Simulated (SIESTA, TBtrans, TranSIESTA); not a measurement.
# Green-function transport: 7 atomic layers of GaSb(001), Sb-terminated, between W(100) leads (relaxed at zero bias, lead layers held), part 2 of 4

A study of how the conductance of 7 atomic layers of GaSb(001), Sb-terminated, between W(100) leads (relaxed at zero bias, lead layers held) changes with the level of theory. The current runs along the third cell vector; the first and last atoms are layers of the leads.

SIESTA 5.4.2, TranSIESTA 5.4.2 and TBtrans 5.4.2; PBE, numerical atomic orbitals (DZP), PseudoDojo norm-conserving files converted to PSML; other levels are named step by step (the session's first sound run).

So far. Step 2 (Relaxation with the leads held): The path lists 11 of the run's 12 geometries; the energy of the last one is missing from the table. From the first geometry to the last the energy changes by -1.11 eV. Step 3 (The electrode): SIESTA lists orbital radii in bohr. The longest on the lead's atoms, 6.68 bohr, is 3.54 Å, so two such orbitals overlap up to 7.07 Å; the nearest atoms of layers two apart are 8.26 Å apart.

### Step 4. The junction at zero bias

This step: PBE, numerical atomic orbitals (DZP), PseudoDojo norm-conserving files converted to PSML; open system by non-equilibrium Green functions (TranSIESTA 5.4.2).

System of this step: 7 atomic layers of GaSb(001), Sb-terminated, between W(100) leads as built, then relaxed. The cell holds 33 atoms: 26 W, 4 Sb and 3 Ga. Cell: a = 4.497 Å, b = 4.497 Å, c = 32.460 Å, α = 90.0°, β = 90.0°, γ = 90.0°. Regions: left electrode layer, 8 atoms (8 W); scattering region, 17 atoms (10 W, 4 Sb and 3 Ga); right electrode layer, 8 atoms (8 W). The structure's axis is c.

The scattering region is made self-consistent with the leads attached; the density comes from a contour in the complex plane, and the charge is free to flow in or out.

DEV.fdf reads:

```
SystemLabel DEV
NumberOfAtoms 33
NumberOfSpecies 3
%block ChemicalSpeciesLabel
  1 74 W
  2 51 Sb
  3 31 Ga
%endblock ChemicalSpeciesLabel
LatticeConstant 1.0 Ang
%block LatticeVectors
  4.497199 0.000000 0.000000
  0.000000 4.497199 0.000000
  0.000000 0.000000 32.459821
%endblock LatticeVectors
AtomicCoordinatesFormat Ang
%block AtomicCoordinatesAndAtomicSpecies
  0.000000 0.000000 0.795000 1
  2.248600 2.248600 0.795000 1
  2.248600 0.000000 2.385000 1
  0.000000 2.248600 2.385000 1
  0.000000 0.000000 3.975000 1
  2.248600 2.248600 3.975000 1
  2.248600 0.000000 5.565000 1
  0.000000 2.248600 5.565000 1
  -0.000000 -0.000000 7.137636 1
  2.248598 2.248599 7.189756 1
  2.248601 -0.000001 8.670351 1
  -0.000000 2.248601 8.661437 1
  0.000000 0.000004 10.426753 2
  2.248602 0.000001 12.235246 3
  2.248597 2.248600 13.823173 2
  -0.000004 2.248602 15.433452 3
  -0.000001 0.000000 17.043736 2
  2.248599 -0.000002 18.615606 3
  2.248597 2.248598 20.428467 2
  2.248605 0.000000 22.194961 1
  -0.000003 2.248601 22.200765 1
  -0.000001 0.000003 23.675419 1
  2.248598 2.248603 23.730151 1
  2.248602 0.000017 25.305863 1
  -0.000018 2.248588 25.305994 1
  0.000000 0.000000 26.894821 1
  2.248600 2.248600 26.894821 1
  2.248600 0.000000 28.484821 1
  0.000000 2.248600 28.484821 1
  0.000000 0.000000 30.074821 1
  2.248600 2.248600 30.074821 1
  2.248600 0.000000 31.664821 1
  0.000000 2.248600 31.664821 1
%endblock AtomicCoordinatesAndAtomicSpecies
XC.Functional GGA
XC.Authors PBE
PAO.BasisSize DZP
PAO.EnergyShift 0.01 Ry
PAO.SplitNorm 0.15
Mesh.Cutoff 300 Ry
ElectronicTemperature 300 K
Spin non-polarized
MaxSCFIterations 200
SCF.MustConverge true
SCF.DM.Tolerance 0.002
SCF.H.Tolerance 0.03 eV
TS.SCF.DM.Tolerance 0.0001
TS.SCF.H.Tolerance 2.205e-04 Ry
SCF.Mixer.Method Pulay
SCF.Mixer.Weight 0.05
SCF.Mixer.History 10
WriteMullikenPop 1
%block kgrid.MonkhorstPack
  6 0 0 0.0
  0 6 0 0.0
  0 0 2 0.0
%endblock kgrid.MonkhorstPack
%block TS.Elecs
  Left
  Right
%endblock TS.Elecs
%block TS.Elec.Left
  HS ELEC.TSHS
  DM-init bulk
  chemical-potential Left
  semi-inf-direction -A3
  electrode-position 1
  bulk true
  Eta 0.0001 eV
  Out-of-core true
  tbt.Out-of-core false
%endblock TS.Elec.Left
%block TS.Elec.Right
  HS ELEC.TSHS
  DM-init bulk
  chemical-potential Right
  semi-inf-direction +A3
  electrode-position end -1
  bulk true
  Eta 0.0001 eV
  Out-of-core true
  tbt.Out-of-core false
%endblock TS.Elec.Right
%block TS.ChemPots
  Left
  Right
%endblock TS.ChemPots
%block TS.ChemPot.Left
  mu V/2
  contour.eq
    begin
      C-Left
      T-Left
    end
%endblock TS.ChemPot.Left
%block TS.Contour.C-Left
  part circle
  from -100.0 eV + V/2 to -10 kT + V/2
  points 40
  method g-legendre
%endblock TS.Contour.C-Left
%block TS.Contour.T-Left
  part tail
  from prev to inf
  points 10
  method g-fermi
%endblock TS.Contour.T-Left
%block TS.ChemPot.Right
  mu -V/2
  contour.eq
    begin
      C-Right
      T-Right
    end
%endblock TS.ChemPot.Right
%block TS.Contour.C-Right
  part circle
  from -100.0 eV - V/2 to -10 kT - V/2
  points 40
  method g-legendre
%endblock TS.Contour.C-Right
%block TS.Contour.T-Right
  part tail
  from prev to inf
  points 10
  method g-fermi
%endblock TS.Contour.T-Right
TS.Elecs.Neglect.Principal true
TS.Contours.Eq.Pole 2.5 eV
%block TS.Contours.nEq
  neq
%endblock TS.Contours.nEq
%block TS.Contour.nEq.neq
  part line
  from -|V|/2 - 5 kT to |V|/2 + 5 kT
  delta 0.02 eV
  method mid-rule
%endblock TS.Contour.nEq.neq
Diag.ParallelOverK true
SaveElectrostaticPotential true
DM.UseSaveDM true
SolutionMethod transiesta
TS.Voltage 0 eV
TS.SCF.dQ.Converge false
TS.Contours.nEq.Eta 0.005 eV
```

Started as:

```
OMP_NUM_THREADS=1 mpirun -n 4 siesta DEV.fdf > dzp.scf0.out
```

The log of the run:

```text
[set-up: chosen lines alone; mixer, timer, moment and ruler lines and repeats of a warning are left out throughout]
                           *  WELCOME TO SIESTA  *
reinit: Reading from file DEV.fdf
reinit: System Label: DEV
Semicore shell(s) with  8 electrons included in the valence for W
Semicore shell(s) with 10 electrons included in the valence for Sb
Semicore shell(s) with 10 electrons included in the valence for Ga
# WARNING: This information might be incomplete!
siesta: System type = bulk
initatomlists: Number of atoms, orbitals, and projectors:     33   620   958
redata: Spin configuration                          = none
redata: Mesh Cutoff                                 =   300.0000 Ry
redata: Max. number of SCF Iter                     =      200
Total number of electrons:   463.000000
siesta: k-grid: Number of k-points = 46
Electrode: Left has very few k-points in the semi-infinite direction, at least 20 is recommended.
ts: Voltage                                         =    0.0000 Volts
ts: Electronic temperature                          =  300.000000 K
ts: Solution method                                 =    BTD
ts:           >> Electrodes <<
ts: >> Left
ts:   Semi-infinite direction for electrode         = negative wrt. E3
ts:   Chemical shift                                =    0.000000 eV
ts:   Electronic temperature                        =  300.000000 K
ts:   Bulk H, S in electrode region                 =    T
ts: >> Right
ts:   Semi-infinite direction for electrode         = positive wrt. E3
ts:   Chemical shift                                =    0.000000 eV
ts:   Electronic temperature                        =  300.000000 K
ts:   Bulk H, S in electrode region                 =    T
ts:            >> Residual contour <<
ts:    Number of poles                              =   16
ts:          >> Equilibrium contour <<
 Left principal cell is perfect!
 Right principal cell is perfect!
Attempting to read DM, EDM from TSDE file... Failed...
Attempting to read DM from file... Failed...
transiesta: Initialization run using siesta
InitMesh: MESH = 48 x 48 x 360 = 829440
InitMesh: Mesh cutoff (required, used) =   300.000   314.848 Ry
[...]
iscf     Eharris(eV)        E_KS(eV)     FreeEng(eV)     dDmax    Ef(eV) dHmax(eV)
   scf:    1   -69423.986767   -69671.708043   -69671.736920  1.342768 -2.365124 94.612856
   scf:    2   -64119.381210   -68097.687708   -68097.714983  0.556610 -0.613422418.656459
   scf:    3   -69728.381233   -69758.528365   -69758.569849  0.561126 -2.225298  7.799399
   scf:    4   -69763.170333   -69761.463620   -69761.504332  0.051764 -2.185303  6.533085
   scf:    5   -69763.914978   -69763.338734   -69763.383069  0.034945 -2.179685  9.675724
   scf:    6   -69763.656762   -69763.911311   -69763.957748  0.028913 -2.187684 13.688793
   scf:    7   -69772.909628   -69769.896699   -69769.945227  0.231541 -2.691543 18.911771
   scf:    8   -69765.424881   -69772.303274   -69772.351293  0.075823 -3.069937 13.143123
   scf:    9   -69773.012149   -69772.726946   -69772.776546  0.030712 -3.191606 12.556962
   scf:   10   -69773.913639   -69774.297673   -69774.348974  0.019355 -3.121382  2.353178
   scf:   11   -69770.435443   -69773.159181   -69773.210255  0.015741 -3.206532 10.862033
   scf:   12   -69773.775177   -69774.309491   -69774.362110  0.015097 -3.129611  2.272095
   scf:   13   -69774.275547   -69774.344271   -69774.396814  0.003253 -3.148528  1.138838
   scf:   14   -69774.355869   -69774.358949   -69774.411875  0.003496 -3.147494  0.301860
   scf:   15   -69774.342772   -69774.355394   -69774.408361  0.002279 -3.154915  0.669373
   scf:   16   -69774.361469   -69774.360541   -69774.413596  0.000728 -3.151814  0.113914
   scf:   17   -69774.361099   -69774.360883   -69774.413986  0.000707 -3.151795  0.042828
   scf:   18   -69774.361142   -69774.361021   -69774.414130  0.000614 -3.152643  0.051637
   scf:   19   -69774.361200   -69774.361131   -69774.414275  0.001218 -3.154747  0.046383
   scf:   20   -69774.361161   -69774.361149   -69774.414295  0.000203 -3.155212  0.018363
SCF Convergence by DM+H criterion
max |DM_out - DM_in|         :     0.0002031667
max |H_out - H_in|      (eV) :     0.0183629503
SCF cycle converged after 20 iterations
[...]
*  WELCOME TO TRANSIESTA  *
[...]
transiesta: Initializing bulk DM in electrodes.
[...]
transiesta: Charge distribution, target =    463.00000
Total charge                  [Q]  :    462.91697
Device                        [D]  :    234.85147
Left                          [E1] :   107.82077
Left                 / device [C1] :     4.04725
Right                         [E2] :   107.82077
Right                / device [C2] :     4.19748
Other                         [O]  :      4.17923
Excess charge                [dQ]  : -8.30279E-02
ts-q:         D        E1        C1        E2        C2         dQ
ts-q:  1023.059   107.821 -1090.958   107.821  -483.332 -0.794E+03
[...]
iscf     Eharris(eV)        E_KS(eV)     FreeEng(eV)     dDmax    Ef(eV) dHmax(eV)
ts-scf:    1  6351626.350460  2393077.437589  2393077.437589********** -3.155212**********
ts-q:    34.085   107.821    -0.167   107.821   -18.767 -0.228E+03
[... further lines left out ...]
ts-q:     0.174   107.821    -0.300   107.821    -0.239 -0.244E+03
ts-scf:   24     1029.478234     1028.188778     1028.188778  0.069846 -3.155212 15.148947
ts-q:     0.174   107.821    -0.303   107.821    -0.237 -0.244E+03
ts-scf:   25     1027.347575     1027.472447     1027.472447  0.030867 -3.155212  3.794693
ts-q:     0.174   107.821    -0.305   107.821    -0.236 -0.244E+03
ts-scf:   26     1027.747220     1026.625771     1026.625771  0.021548 -3.155212  3.185242
ts-q:     0.174   107.821    -0.304   107.821    -0.236 -0.244E+03
ts-scf:   27     1026.472060     1027.001806     1027.001806  0.009538 -3.155212  0.099623
ts-q:     0.174   107.821    -0.304   107.821    -0.236 -0.244E+03
ts-scf:   28     1027.006230     1026.990889     1026.990889  0.000289 -3.155212  0.040132
ts-q:     0.174   107.821    -0.304   107.821    -0.236 -0.244E+03
ts-scf:   29     1026.989946     1026.993189     1026.993189  0.000017 -3.155212  0.030887
ts-q:     0.174   107.821    -0.304   107.821    -0.236 -0.244E+03
ts-scf:   30     1026.991239     1026.997932     1026.997932  0.000040 -3.155212  0.015634
ts-q:     0.174   107.821    -0.304   107.821    -0.236 -0.244E+03
ts-scf:   31     1026.997591     1026.998348     1026.998348  0.000005 -3.155212  0.013432
ts-q:     0.174   107.821    -0.304   107.821    -0.236 -0.244E+03
ts-scf:   32     1026.996828     1027.000339     1027.000339  0.000015 -3.155212  0.013536
ts-q:     0.174   107.821    -0.304   107.821    -0.236 -0.244E+03
ts-scf:   33     1027.000641     1027.001955     1027.001955  0.000022 -3.155212  0.004884
ts-q:     0.174   107.821    -0.304   107.821    -0.236 -0.244E+03
ts-scf:   34     1027.001925     1027.002002     1027.002002  0.000001 -3.155212  0.003036
ts-q:     0.174   107.821    -0.304   107.821    -0.236 -0.244E+03
ts-scf:   35     1027.001967     1027.002039     1027.002039  0.000001 -3.155212  0.002215
SCF Convergence by DM+H criterion
max |DM_out - DM_in|         :     0.0000008140
max |H_out - H_in|      (eV) :     0.0022145212
     Q(TS) - Q(dev)          :  -243.5453266669
SCF cycle converged after 35 iterations
[...]
siesta: E_KS(eV) =            15244.9689
[...]
Max 4679.714293    constrained
[...]
Max 4679.714293    constrained
[...]
transiesta: Charge distribution, target =    463.00000
Total charge                  [Q]  :    219.45467
Device                        [D]  :      0.17433
Left                          [E1] :   107.82077
Left                 / device [C1] :    -0.30427
Right                         [E2] :   107.82077
Right                / device [C2] :    -0.23616
Other                         [O]  :      4.17923
Excess charge                [dQ]  : -2.43545E+02
[...]
siesta: Final energy (eV):
siesta:  Band Struct. = -103265.003859
siesta:       Kinetic =    8769.084035
siesta:       Hartree = -472878.750868
siesta:         Edftu =       0.000000
siesta:       Eso     =       0.000000
siesta:    Ext. field =       0.000000
siesta:         Exch. =  -10241.942386
siesta:         Corr. =    -661.748344
siesta:     Bulk bias =       0.000000
siesta:   Exch.-corr. =  -10903.690730
siesta:  Ion-electron =  472676.729397
siesta:       Ion-ion =   17581.597039
siesta:       Ekinion =       0.000000
siesta: D3 dispersion =       0.000000
siesta:         Total =   15244.968873
ts:         E-dN  =       0.000000
ts:     Band Stru =     290.955347
ts:       Kinetic =       2.569266
ts:      Ion-elec =  467225.277331
ts:         Total =    1027.002039
siesta:         Fermi =      -3.155212
[...]
WARNING: BASIS_ENTHALPY and BASIS_HARRIS_ENTHALPY files are deprecated. They will be removed in future releases.
[...]
Job completed
Job completed
```

The job ended after 14 min (4 MPI ranks of Arm Neoverse V1, shared host; peak memory 1.6 GiB).

The run finished; it serves as a test, and its numbers are not taken as the result.

The cycle met its tolerances with 244 electrons missing, so this case is not a sound solution and its transmission is not used. The charge balance is the check that shows it.

### Step 5. Self-consistent junction, 0 V, case periodic cell

This step: PBE, numerical atomic orbitals (DZP), PseudoDojo norm-conserving files converted to PSML; periodic run of the junction (SIESTA 5.4.2).

Changed here: periodic cell. A periodic run needs no contour and no self-energies in its cycle; at zero bias it agrees with the open one where the leads screen well.

Changes to DEV.fdf since step 4:

```diff
@@ -60,6 +60,4 @@
 SCF.MustConverge true
-SCF.DM.Tolerance 0.002
-SCF.H.Tolerance 0.03 eV
-TS.SCF.DM.Tolerance 0.0001
-TS.SCF.H.Tolerance 2.205e-04 Ry
+SCF.DM.Tolerance 0.0001
+SCF.H.Tolerance 0.001 eV
 SCF.Mixer.Method Pulay
@@ -157,5 +155,3 @@
 DM.UseSaveDM true
-SolutionMethod transiesta
-TS.Voltage 0 eV
-TS.SCF.dQ.Converge false
-TS.Contours.nEq.Eta 0.005 eV
+SolutionMethod diagon
+TS.HS.Save true
```

Started as:

```
OMP_NUM_THREADS=1 mpirun -n 4 siesta DEV.fdf > periodic.scf0.out
```

The log of the run:

```text
[...]
initatomlists: Number of atoms, orbitals, and projectors:     33   620   958
siesta: k-grid: Number of k-points = 46
Attempting to read DM from file... Failed...
InitMesh: MESH = 48 x 48 x 360 = 829440
[...]
iscf     Eharris(eV)        E_KS(eV)     FreeEng(eV)     dDmax    Ef(eV) dHmax(eV)
[...]
scf:   24   -69774.361180   -69774.361176   -69774.414322  0.000087 -3.304417  0.002883
   scf:   25   -69774.361178   -69774.361177   -69774.414324  0.000056 -3.304427  0.002303
   scf:   26   -69774.361184   -69774.361181   -69774.414326  0.000148 -3.304505  0.001246
   scf:   27   -69774.361181   -69774.361181   -69774.414327  0.000054 -3.304531  0.000727
[...]
SCF Convergence by DM+H criterion
max |DM_out - DM_in|         :     0.0000539828
max |H_out - H_in|      (eV) :     0.0007267994
SCF cycle converged after 27 iterations
siesta:         Total =  -69774.361181
siesta:         Fermi =      -3.304531
Job completed
```

The job ended after 6.6 min (4 MPI ranks; peak memory 1.6 GiB).

Counted from each run's Fermi level, the end layer's on-site energies lie 0.050 eV from those of the bulk electrode, a step that scatters a little.

(Continued in part 3 of 4.)

[Logs are printed without paths, hosts, clocks, repeated set-up lines and the standing remarks that a program may print on its own settings, such as how far it seeks lower states.]

[Hosts, paths, dates, database ids (printed as entryN), source tags and the programs' standing remarks are cut or masked in the printed files.]

[The hand estimate by Mott's formula is printed only where it lies within 25 % of the full integral.]
